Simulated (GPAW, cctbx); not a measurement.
# SrO under hydrostatic strain (PBE): the mean inner potential

Strain changes the phase that electron holography measures. Question: does V₀ of SrO scale with the atom density n, as it must for free atoms?

SrO (Fm-3m, 8 atoms in the cube) is run at 7 fixed lattice constants; settings at the smallest: PBE, 600 eV, 8×8×8 k-points, Fermi–Dirac width 0.02 eV. All densities: GPAW, PBE, all-electron density rebuilt from PAW, static atoms, no spin–orbit coupling; “free” means superposed spherical PBE atoms. V₀ of the crystal comes from an unrelaxed slab of 16 atoms, normal [001] (PBE, 500 eV, 4×4×1 k-points, Fermi–Dirac width 0.02 eV).

```csv
a (Å),n (atoms per 100 Å³),V₀ free (V),V₀ crystal (V)
4.9920,6.431,22.10,14.57
5.0700,6.139,21.10,13.93
5.1376,5.899,20.27,13.40
5.2000,5.690,19.55,12.94
5.2676,5.473,18.81,12.48
5.4080,5.058,17.38,11.57
```

**Problem.** Fit V₀ of the crystal against n and predict it at a = 5.3352 Å.

Take x = n − 5.7. Least squares by hand for V₀ = A + B·x, n = 6: Σx = 0.4900, Σy = 78.890, Σx² = 1.23048, Σxy = 9.042. B = (nΣxy − ΣxΣy)/(nΣx² − (Σx)²) = 2.184, A = (Σy − BΣx)/n = 12.970. Residuals: 0.00, 0.00, 0.00, -0.01, +0.01, 0.00 V.

At x = -0.432 the line gives 12.03 V.

The withheld run gives 12.03 V: the line misses by -0.01 V, on a range of 3.00 V across the series. Its full row: a (Å) 5.3352, n (atoms per 100 Å³) 5.268, V₀ free (V) 18.11, V₀ crystal (V) 12.03.

Free atoms give V₀ ∝ n exactly (3.437 V per unit of n). The crystal follows n^0.96, close to proportion. Bonding and surfaces lower V₀ by 33 % at the largest cell and 34 % at the smallest. The slab's surface dipoles are part of these values.

Measured cost of this study's runs, whether or not they are used above (SrO), on shared hosts:

| program | run | level | atoms | k-mesh | cutoff | hardware | runs | wall time |
| --- | --- | --- | --- | --- | --- | --- | --- | --- |
| GPAW | SCF and density | PBE | 2 | 8×8×8 | 600 eV | 4 MPI ranks of Arm Neoverse N1 | 4 | 7.9 to 10 s each |
| cctbx | structure factors | – | – | – | – | 1 thread of Arm Neoverse N1 | 7 | 0.44 to 0.52 s each |
| GPAW | slab of the crystal | PBE | – | 4×4×1 | 500 eV | 4 MPI ranks of Arm Neoverse N1 | 7 | 1.7 to 2 min each |
| GPAW | SCF and density | PBE | 2 | 7×7×7 | 600 eV | 4 MPI ranks of Arm Neoverse N1 | 3 | 9.7 to 9.9 s each |

Each time is that of one step. Some steps read the files of earlier runs, which need not all be listed here.

[Logs are printed without paths, hosts, clocks, repeated set-up lines and the standing remarks that a program may print on its own settings, such as how far it seeks lower states.]
